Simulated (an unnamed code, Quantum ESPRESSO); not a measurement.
# TmGa3 (Pm-3m): zone-centre phonons, part 2 of 4

Wanted: the vibrations of TmGa3 (Pm-3m) at Γ, by two programs.

Quantum ESPRESSO 7.5; DFT PBEsol, scalar-relativistic, plane waves, PseudoDojo norm-conserving, 4f in core pseudopotentials.

So far. Step 2 (A first look): No gap opens on this mesh, so smearing is kept; the start stands at -0.59 GPa. Step 4 (Ground state): The cell stands at -0.046 GPa, close enough for phonons. The relaxed cell has a = 4.164 Å (conventional setting).

**5. Linear response at Γ**

At q = 0 one unit cell holds all displacements; symmetry groups them into irreducible representations that are solved one by one. With smeared occupations no response to a homogeneous field can be asked.

File ph.in:

```
phonons
&INPUTPH
  prefix       = 'x'
  outdir       = './tmp'
  fildyn       = 'g.dyn'
  tr2_ph       = 1.0d-18
  alpha_mix(1) = 0.4
  nmix_ph      = 8
/
0.000000000000 0.000000000000 0.000000000000
```

Command:

```bash
$ OMP_NUM_THREADS=1 mpirun -n 4 ph.x -nk 4 -in ph.in > ph.out
```

The program printed:

```text
[banners, grids, parts of the stress and lines that vanish by symmetry left out]
[banner, memory and clock lines left out]
Program PHONON v.7.5

     ./tmp/x.save/

     IMPORTANT: XC functional enforced from input :
     Exchange-correlation= PBESOL
                           (   1   4  10   8   0   0   0)
     Any further DFT definition will be discarded
     Please, verify this is what you really want

     G-vector sticks info

     Reading collected, re-writing distributed wavefunctions in ./tmp/

     Number and degeneracy of irreps per q-point
       N         xq(1)         xq(2)         xq(3)   N irreps
       1   0.000000000   0.000000000   0.000000000       4
        3   3   3   3

     Calculation of q =    0.0000000   0.0000000   0.0000000

     phonons

     bravais-lattice index     =            1
     lattice parameter (alat)  =       7.8692  a.u.
     unit-cell volume          =     487.2954 (a.u.)^3
     number of atoms/cell      =            4
     number of atomic types    =            2
     kinetic-energy cut-off    =      80.0000  Ry
     charge density cut-off    =     320.0000  Ry
     convergence threshold     =      1.0E-18
     beta                      =       0.4000
     number of iterations used =            8
     Exchange-correlation= PBESOL
                           (   1   4  10   8   0   0   0)

     celldm(1)=    7.86920  celldm(2)=    0.00000  celldm(3)=    0.00000
     celldm(4)=    0.00000  celldm(5)=    0.00000  celldm(6)=    0.00000

     crystal axes: (cart. coord. in units of alat)
               a(1) = (  1.0000  0.0000  0.0000 )
               a(2) = (  0.0000  1.0000  0.0000 )
               a(3) = (  0.0000  0.0000  1.0000 )

     reciprocal axes: (cart. coord. in units 2 pi/alat)
               b(1) = (  1.0000  0.0000  0.0000 )
               b(2) = (  0.0000  1.0000  0.0000 )
               b(3) = (  0.0000  0.0000  1.0000 )

     Atoms inside the unit cell:

     Cartesian axes

     site n.  atom      mass           positions (alat units)
        1  Tm    168.9342   tau(    1) = (    0.00000    0.00000    0.00000  )
        2  Ga     69.7230   tau(    2) = (    0.00000    0.50000    0.50000  )
        3  Ga     69.7230   tau(    3) = (    0.50000    0.00000    0.50000  )
        4  Ga     69.7230   tau(    4) = (    0.50000    0.50000    0.00000  )

     Computing dynamical matrix for
                    q = (   0.0000000   0.0000000   0.0000000 )

     49 Sym.Ops. (with q -> -q+G )

     G cutoff =  501.9400  (  47089 G-vectors)     FFT grid: ( 45, 45, 45)

     number of k points=    56  Marzari-Vanderbilt smearing, width (Ry)=  0.0200
                       cart. coord. in units 2pi/alat
        k(    1) = (   0.0000000   0.0000000   0.0000000), wk =   0.0020000
        k(    2) = (   0.0000000   0.0000000   0.1000000), wk =   0.0120000
        k(    3) = (   0.0000000   0.0000000   0.2000000), wk =   0.0120000
        [... further k-points left out ...]

     PseudoPot. # 1 for Tm read from file:
     ./pseudo/Tm.upf
     Pseudo is Norm-conserving + core correction, Zval = 11.0
     Using radial grid of 1946 points,  7 beta functions with:
                l(1) =   0
                l(2) =   0
                l(3) =   1
                l(4) =   1
                l(5) =   2
                l(6) =   2
                l(7) =   3

     PseudoPot. # 2 for Ga read from file:
     ./pseudo/Ga.upf
     Pseudo is Norm-conserving + core correction, Zval = 13.0
     Using radial grid of 1902 points,  6 beta functions with:
                l(1) =   0
                l(2) =   0
                l(3) =   1
                l(4) =   1
                l(5) =   2
                l(6) =   2

     Mode symmetry, O_h (m-3m)  point group:

     Atomic displacements:
     There are    4 irreducible representations

     Representation     1      3 modes -  To be done

     Representation     2      3 modes -  To be done

     Representation     3      3 modes -  To be done

     Representation     4      3 modes -  To be done

     Alpha used in Ewald sum =   2.8000

     Representation #   1 modes #   1   2   3

     Self-consistent Calculation
      iter #   1   av.it.:  10.7
      thresh= 1.000E-02 alpha_mix =  0.400 |ddv_scf|^2 =  6.000E-06
      iter #   2   av.it.:  16.6
      thresh= 2.449E-04 alpha_mix =  0.400 |ddv_scf|^2 =  1.725E-07
      iter #   3   av.it.:  15.9
      thresh= 4.153E-05 alpha_mix =  0.400 |ddv_scf|^2 =  6.166E-09
      iter #   4   av.it.:  16.8
      thresh= 7.852E-06 alpha_mix =  0.400 |ddv_scf|^2 =  4.645E-10
      iter #   5   av.it.:  16.5
      thresh= 2.155E-06 alpha_mix =  0.400 |ddv_scf|^2 =  1.728E-11
      iter #   6   av.it.:  16.2
      thresh= 4.157E-07 alpha_mix =  0.400 |ddv_scf|^2 =  6.976E-13
      iter #   7   av.it.:  16.1
      thresh= 8.352E-08 alpha_mix =  0.400 |ddv_scf|^2 =  3.570E-14
      iter #   8   av.it.:  16.1
      thresh= 1.890E-08 alpha_mix =  0.400 |ddv_scf|^2 =  2.074E-15
      iter #   9   av.it.:  16.5
      thresh= 4.554E-09 alpha_mix =  0.400 |ddv_scf|^2 =  5.183E-17
      iter #  10   av.it.:  16.7
      thresh= 7.199E-10 alpha_mix =  0.400 |ddv_scf|^2 =  4.965E-19

     End of self-consistent calculation

     Convergence has been achieved

     Representation #   2 modes #   4   5   6

     Self-consistent Calculation
      iter #   1   av.it.:   9.9
      thresh= 1.000E-02 alpha_mix =  0.400 |ddv_scf|^2 =  2.425E-06
      iter #   2   av.it.:  16.4
      thresh= 1.557E-04 alpha_mix =  0.400 |ddv_scf|^2 =  6.322E-08
      iter #   3   av.it.:  16.6
      thresh= 2.514E-05 alpha_mix =  0.400 |ddv_scf|^2 =  3.508E-09
      iter #   4   av.it.:  16.4
      thresh= 5.923E-06 alpha_mix =  0.400 |ddv_scf|^2 =  6.283E-10
[...]
End of self-consistent calculation

     Convergence has been achieved

     Representation #   3 modes #   7   8   9

     Self-consistent Calculation
[...]
End of self-consistent calculation

     Convergence has been achieved

     Representation #   4 modes #  10  11  12

     Self-consistent Calculation
[...]
iter #   3   av.it.:  16.9
      thresh= 1.729E-05 alpha_mix =  0.400 |ddv_scf|^2 =  1.748E-09
      iter #   4   av.it.:  16.6
      thresh= 4.181E-06 alpha_mix =  0.400 |ddv_scf|^2 =  1.981E-11
      iter #   5   av.it.:  16.2
      thresh= 4.451E-07 alpha_mix =  0.400 |ddv_scf|^2 =  9.394E-13
      iter #   6   av.it.:  16.4
      thresh= 9.692E-08 alpha_mix =  0.400 |ddv_scf|^2 =  7.545E-14
      iter #   7   av.it.:  16.7
      thresh= 2.747E-08 alpha_mix =  0.400 |ddv_scf|^2 =  1.098E-16
      iter #   8   av.it.:  16.2
      thresh= 1.048E-09 alpha_mix =  0.400 |ddv_scf|^2 =  2.473E-17
      iter #   9   av.it.:  17.2
      thresh= 4.973E-10 alpha_mix =  0.400 |ddv_scf|^2 =  9.301E-20

     End of self-consistent calculation

     Convergence has been achieved

     Number of q in the star =    1
     List of q in the star:
          1   0.000000000   0.000000000   0.000000000

     Diagonalizing the dynamical matrix

     q = (    0.000000000   0.000000000   0.000000000 )

 **************************************************************************
     freq (    1) =       0.029139 [THz] =       0.971975 [cm-1]
     freq (    2) =       0.029139 [THz] =       0.971975 [cm-1]
     freq (    3) =       0.029139 [THz] =       0.971975 [cm-1]
     freq (    4) =       2.922659 [THz] =      97.489402 [cm-1]
     freq (    5) =       2.922659 [THz] =      97.489402 [cm-1]
     freq (    6) =       2.922659 [THz] =      97.489402 [cm-1]
     freq (    7) =       4.103779 [THz] =     136.887328 [cm-1]
     freq (    8) =       4.103779 [THz] =     136.887328 [cm-1]
     freq (    9) =       4.103779 [THz] =     136.887328 [cm-1]
     freq (   10) =       5.660422 [THz] =     188.811347 [cm-1]
     freq (   11) =       5.660422 [THz] =     188.811347 [cm-1]
     freq (   12) =       5.660422 [THz] =     188.811347 [cm-1]
 **************************************************************************

     Mode symmetry, O_h (m-3m)  point group:

     freq (   1-   3) =          1.0  [cm-1]   --> T_1u G_15  G_4- I
     freq (   4-   6) =         97.5  [cm-1]   --> T_1u G_15  G_4- I
     freq (   7-   9) =        136.9  [cm-1]   --> T_2u G_25  G_5-
     freq (  10-  12) =        188.8  [cm-1]   --> T_1u G_15  G_4- I
```

Read from the output:

```yaml
largest_acoustic_frequency_at_the_zone_centre_before_the_sum_rule: 0.97 cm⁻¹
highest_optical_zone_centre_mode_no_lo_to_term: 188.8 cm⁻¹
lowest_optical_zone_centre_mode: 97.49 cm⁻¹
```

The acoustic modes at Γ come out as far as 1.0 cm⁻¹ from zero, where they should vanish, a small numerical error.

**6. Modes with the sum rule**

A rigid shift of the crystal must cost nothing, but grids and finite bases break this; the acoustic sum rule is imposed before the matrix is diagonalised again.

File dynmat.in:

```
&INPUT
  fildyn = 'g.dyn'
  asr    = 'simple'
  fileig = 'dynmat.eig'
/
```

Command:

```bash
$ dynmat.x -in dynmat.in > dynmat.out
```

The program printed:

```text
[banner, memory and clock lines left out]
Program DYNMAT v.7.5

     Reading Dynamical Matrix from file g.dyn
     ...Force constants read
     ...epsilon and Z* not read (not found on file)
     A direction for q was not specified:TO-LO splitting will be absent

     Polarizability (A^3 units)
     multiply by 1.000000 for Clausius-Mossotti correction
         0.000000    0.000000    0.000000
         0.000000    0.000000    0.000000
         0.000000    0.000000    0.000000

     IR activities are in (D/A)^2/amu units

# mode   [cm-1]    [THz]      IR
    1     -0.00   -0.0000    0.0000
    2      0.00    0.0000    0.0000
    3      0.00    0.0000    0.0000
    4     97.54    2.9243    0.0000
    5     97.54    2.9243    0.0000
    6     97.54    2.9243    0.0000
    7    136.80    4.1013    0.0000
    8    136.80    4.1013    0.0000
    9    136.80    4.1013    0.0000
   10    188.79    5.6597    0.0000
   11    188.79    5.6597    0.0000
   12    188.79    5.6597    0.0000

[end of the log left out, with the tail of the file of modes that dynmat.x writes under the same name]
```

This step gave:

| Quantity | Value |
| --- | --- |
| lowest optical zone-centre mode | 97.54 cm⁻¹ |

Unit eigenvectors of the mass-weighted matrix after the sum rule; no LO-TO term. The modes at Γ (shares of kinetic energy by element, %):

| mode | frequency (cm⁻¹) | symmetry | Tm % | Ga % |
| --- | --- | --- | --- | --- |
| 1 | 0.0 | acoustic | 45 | 55 |
| 2 | 0.0 | acoustic | 45 | 55 |
| 3 | 0.0 | acoustic | 45 | 55 |
| 4 | 97.5 | T1u | 22 | 78 |
| 5 | 97.5 | T1u | 22 | 78 |
| 6 | 97.5 | T1u | 22 | 78 |
| 7 | 136.8 | T2u | 0 | 100 |
| 8 | 136.8 | T2u | 0 | 100 |
| 9 | 136.8 | T2u | 0 | 100 |
| 10 | 188.8 | T1u | 34 | 66 |
| 11 | 188.8 | T1u | 34 | 66 |
| 12 | 188.8 | T1u | 34 | 66 |

Displacements in mode 5 (97.5 cm⁻¹), the largest set to 1:
```
Tm1 -0.04 -0.03 -0.34
Ga2  0.11 -0.01 -0.09
Ga3 -0.01  0.09 -0.09
Ga4 -0.01 -0.01  1.00
```

Displacements in mode 10 (188.8 cm⁻¹), the largest set to 1:
```
Tm1  0.13  0.67  0.56
Ga2  0.07 -1.00 -0.83
Ga3 -0.19  0.37 -0.83
Ga4 -0.19 -1.00  0.31
```

The rule moves no optical mode by more than 0.1 cm⁻¹.

**7. A frozen mode**

The atoms are moved along one mode, by 0.015 Å at most in any Cartesian component, and the restoring forces give its frequency without the response code: a check of the response kernel of this functional.

File frozen.in:

```
&CONTROL
  calculation = 'scf'
  prefix      = 'x'
  outdir      = './tmp'
  pseudo_dir  = './pseudo'
  tprnfor     = .true.
/
&SYSTEM
  ibrav       = 1
  celldm(1)   = 7.86920354
  nat         = 4
  ntyp        = 2
  ecutwfc     = 80.0
  input_dft   = 'pbesol'
  occupations = 'smearing'
  smearing    = 'mv'
  degauss     = 0.02
/
&ELECTRONS
  conv_thr         = 1.0d-11
  mixing_beta      = 0.7
  electron_maxstep = 100
/
ATOMIC_SPECIES
 Tm    168.9342  Tm.upf
 Ga     69.7230  Ga.upf
ATOMIC_POSITIONS crystal
 Tm     0.002417955  -0.000469522   0.000001695
 Ga     0.001345604   0.500699187   0.499998021
 Ga     0.496397870  -0.000261206   0.499998021
 Ga     0.496397870   0.500699187   0.000000660
K_POINTS automatic
 10 10 10 0 0 0
```

Command:

```bash
$ OMP_NUM_THREADS=1 mpirun -n 4 pw.x -nk 4 -in frozen.in > frozen.out
```

The program printed:

```text
[banner, memory and clock lines left out]
Program PWSCF v.7.5

     IMPORTANT: XC functional enforced from input :
     Exchange-correlation= PBESOL
                           (   1   4  10   8   0   0   0)
     Any further DFT definition will be discarded
     Please, verify this is what you really want

     G-vector sticks info

     bravais-lattice index     =            1
     lattice parameter (alat)  =       7.8692  a.u.
     unit-cell volume          =     487.2954 (a.u.)^3
     number of atoms/cell      =            4
     number of atomic types    =            2
     number of electrons       =        50.00
     number of Kohn-Sham states=           30
     kinetic-energy cutoff     =      80.0000  Ry
     charge density cutoff     =     320.0000  Ry
     scf convergence threshold =      1.0E-11
     mixing beta               =       0.7000
     number of iterations used =            8  plain     mixing
     Exchange-correlation= PBESOL
                           (   1   4  10   8   0   0   0)

     celldm(1)=   7.869204  celldm(2)=   0.000000  celldm(3)=   0.000000
     celldm(4)=   0.000000  celldm(5)=   0.000000  celldm(6)=   0.000000

     crystal axes: (cart. coord. in units of alat)
               a(1) = (   1.000000   0.000000   0.000000 )
               a(2) = (   0.000000   1.000000   0.000000 )
               a(3) = (   0.000000   0.000000   1.000000 )

     reciprocal axes: (cart. coord. in units 2 pi/alat)
               b(1) = (  1.000000  0.000000  0.000000 )
               b(2) = (  0.000000  1.000000  0.000000 )
               b(3) = (  0.000000  0.000000  1.000000 )

     PseudoPot. # 1 for Tm read from file:
     ./pseudo/Tm.upf
     Pseudo is Norm-conserving + core correction, Zval = 11.0
     Using radial grid of 1946 points,  7 beta functions with:
                l(1) =   0
                l(2) =   0
                l(3) =   1
                l(4) =   1
                l(5) =   2
                l(6) =   2
                l(7) =   3

     PseudoPot. # 2 for Ga read from file:
     ./pseudo/Ga.upf
     Pseudo is Norm-conserving + core correction, Zval = 13.0
     Using radial grid of 1902 points,  6 beta functions with:
                l(1) =   0
                l(2) =   0
                l(3) =   1
                l(4) =   1
                l(5) =   2
                l(6) =   2

     atomic species   valence    mass     pseudopotential
     Tm               11.00   168.93420     Tm( 1.00)
     Ga               13.00    69.72300     Ga( 1.00)

      2 Sym. Ops. (no inversion) found

   Cartesian axes

     site n.     atom                  positions (alat units)
         1        Tm     tau(   1) = (   0.0024180  -0.0004695   0.0000017  )
         2        Ga     tau(   2) = (   0.0013456   0.5006992   0.4999980  )
         3        Ga     tau(   3) = (   0.4963979  -0.0002612   0.4999980  )
         4        Ga     tau(   4) = (   0.4963979   0.5006992   0.0000007  )

     number of k points=   312  Marzari-Vanderbilt smearing, width (Ry)=  0.0200

     Number of k-points >= 100: set verbosity='high' to print them.

     Dense  grid:    47089 G-vectors     FFT dimensions: (  45,  45,  45)

     Initial potential from superposition of free atoms

     starting charge      49.9888, renormalised to      50.0000
     Starting wfcs are   37 randomized atomic wfcs

     Self-consistent Calculation

     iteration #  1     ecut=    80.00 Ry     beta= 0.70
     Davidson diagonalization with overlap
     ethr =  1.00E-02,  avg # of iterations =  2.6

     Threshold (ethr) on eigenvalues was too large:
     Diagonalizing with lowered threshold

     Davidson diagonalization with overlap
     ethr =  1.24E-04,  avg # of iterations =  5.0

     total energy              =    -549.75663159 Ry
     estimated scf accuracy    <       0.06631723 Ry

     iteration #  2     ecut=    80.00 Ry     beta= 0.70
     Davidson diagonalization with overlap
     ethr =  1.33E-04,  avg # of iterations =  3.5

     total energy              =    -549.77359904 Ry
     estimated scf accuracy    <       0.01772574 Ry

     iteration #  3     ecut=    80.00 Ry     beta= 0.70
     Davidson diagonalization with overlap
     ethr =  3.55E-05,  avg # of iterations =  2.9

     total energy              =    -549.77760503 Ry
     estimated scf accuracy    <       0.00072343 Ry

     iteration #  4     ecut=    80.00 Ry     beta= 0.70
     Davidson diagonalization with overlap
     ethr =  1.45E-06,  avg # of iterations =  5.3

     total energy              =    -549.77779843 Ry
     estimated scf accuracy    <       0.00003468 Ry

     iteration #  5     ecut=    80.00 Ry     beta= 0.70
     Davidson diagonalization with overlap
     ethr =  6.94E-08,  avg # of iterations =  3.0

     total energy              =    -549.77780368 Ry
     estimated scf accuracy    <       0.00000359 Ry

     iteration #  6     ecut=    80.00 Ry     beta= 0.70
     Davidson diagonalization with overlap
     ethr =  7.18E-09,  avg # of iterations =  2.7

     total energy              =    -549.77780478 Ry
     estimated scf accuracy    <       0.00000076 Ry

     iteration #  7     ecut=    80.00 Ry     beta= 0.70
     Davidson diagonalization with overlap
     ethr =  1.52E-09,  avg # of iterations =  2.0

     total energy              =    -549.77780493 Ry
     estimated scf accuracy    <       0.00000001 Ry

     iteration #  8     ecut=    80.00 Ry     beta= 0.70
     Davidson diagonalization with overlap
     ethr =  2.33E-11,  avg # of iterations =  4.3

     total energy              =    -549.77780494 Ry
     estimated scf accuracy    <          2.3E-09 Ry

     iteration #  9     ecut=    80.00 Ry     beta= 0.70
     Davidson diagonalization with overlap
     ethr =  4.59E-12,  avg # of iterations =  2.1

     total energy              =    -549.77780494 Ry
     estimated scf accuracy    <          2.2E-11 Ry

     iteration # 10     ecut=    80.00 Ry     beta= 0.70
     Davidson diagonalization with overlap
     ethr =  1.00E-13,  avg # of iterations =  4.3

     total energy              =    -549.77780494 Ry
     estimated scf accuracy    <          2.2E-11 Ry

     iteration # 11     ecut=    80.00 Ry     beta= 0.70
     Davidson diagonalization with overlap
     ethr =  1.00E-13,  avg # of iterations =  2.0

     End of self-consistent calculation

     Number of k-points >= 100: set verbosity='high' to print the bands.

     the Fermi energy is    13.0090 ev

!    total energy              =    -549.77780494 Ry
     estimated scf accuracy    <          6.0E-13 Ry
     smearing contrib. (-TS)   =      -0.00000417 Ry
     internal energy E=F+TS    =    -549.77780077 Ry

     The total energy is F=E-TS. E is the sum of the following terms:
     one-electron contribution =    -163.73855270 Ry
     hartree contribution      =     126.49514868 Ry
     xc contribution           =    -147.54967622 Ry
     ewald contribution        =    -364.98472053 Ry

     convergence has been achieved in  11 iterations

     Forces acting on atoms (cartesian axes, Ry/au):

     atom    1 type  1   force =    -0.00867175    0.00168490    0.00000000
     atom    2 type  2   force =    -0.00199538   -0.00103481    0.00000000
     atom    3 type  2   force =     0.00533385    0.00038677    0.00000000
     atom    4 type  2   force =     0.00533328   -0.00103686    0.00000000

     Total force =     0.011883     Total SCF correction =     0.000005

     XML data file, charge density, pseudopotentials, collected wavefunctions
```

Read from the output:

```
frequency from the forces      : 188.8 cm⁻¹
frequency from linear response : 188.8 cm⁻¹
```

The forces give 188.8 cm⁻¹ against 188.8 cm⁻¹ from linear response after the sum rule.

[end of part 2 of 4]

[Host names and launcher messages were left out of these logs when they were recorded.]

[Logs are printed without paths, hosts, clocks, repeated set-up lines and the standing remarks that a program may print on its own settings, such as how far it seeks lower states.]

[Hosts, paths, dates, database ids (printed as entryN), source tags and the programs' standing remarks are cut or masked in the printed files.]
